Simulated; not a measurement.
Entries from a set of simulations; values are calculated unless marked as measured.

**linear V chain under tension and compression**

The cell holds 1 atom: 1 V. Cell: a = 7.500 Å, b = 7.500 Å, c = 2.627 Å, α = 90.0°, β = 90.0°, γ = 90.0°. Vacuum lies along a and b. The structure's axis is c.

```xyz
1
Lattice="7.5000 0.0000 0.0000 0.0000 7.5000 0.0000 0.0000 0.0000 2.6269" Properties=species:S:1:pos:R:3
V     3.7500    3.7500    0.0000
```

```yaml
method: DFT PBE, plane waves, PAW; relaxation of a chain's period (and 1 further level or step)
program: unnamed code
settings_of_one_run: cutoff 420 eV, 1×1×29 k-mesh, Fermi-Dirac occupations, smearing width 0.05 eV, collinear spin, starting moments 3 μB
cost: 11 runs, 3.9 min in all on 4 threads of Arm Neoverse V1, shared host (the runs of this entry)
notes: The run is spin-polarised, with a total moment of 4.06 μB a cell (absolute 4.06). Values taken over the cell’s volume include its vacuum. No search over magnetic orders was made; another may lie lower. For the perfect chain only parallel moments were started; its antiparallel and spiral orders were not tested. The lead’s cell of one atom keeps the chain straight and evenly spaced; a zigzag or dimerised form may lie lower.
relaxed_cell_length: 2.627 Å
conductance_at_period_x_0p88: 5.00 G₀
conductance_at_period_x_1p0: 3.19 G₀
conductance_at_period_x_1p13: 2.99 G₀
conductance_at_period_x_1p3: 1.91 G₀
absolute_moment_at_period_x_0p88: 2.08 μB
absolute_moment_at_period_x_1p0: 4.04 μB
absolute_moment_at_period_x_1p3: 4.04 μB
```

The moment is 2.08 μB at the shortest period and 4.04 μB at the longest; it jumps by 2.01 μB between two neighbouring lengths, a change of magnetic state rather than a smooth growth. The conductance goes from 5.00 G₀ at the shortest period to 1.91 G₀ at the longest, while the magnetic state changes too.

[Logs are printed without paths, hosts, clocks, repeated set-up lines and the standing remarks that a program may print on its own settings, such as how far it seeks lower states.]

[Hosts, paths, dates, database ids (printed as entryN), source tags and the programs' standing remarks are cut or masked in the printed files.]
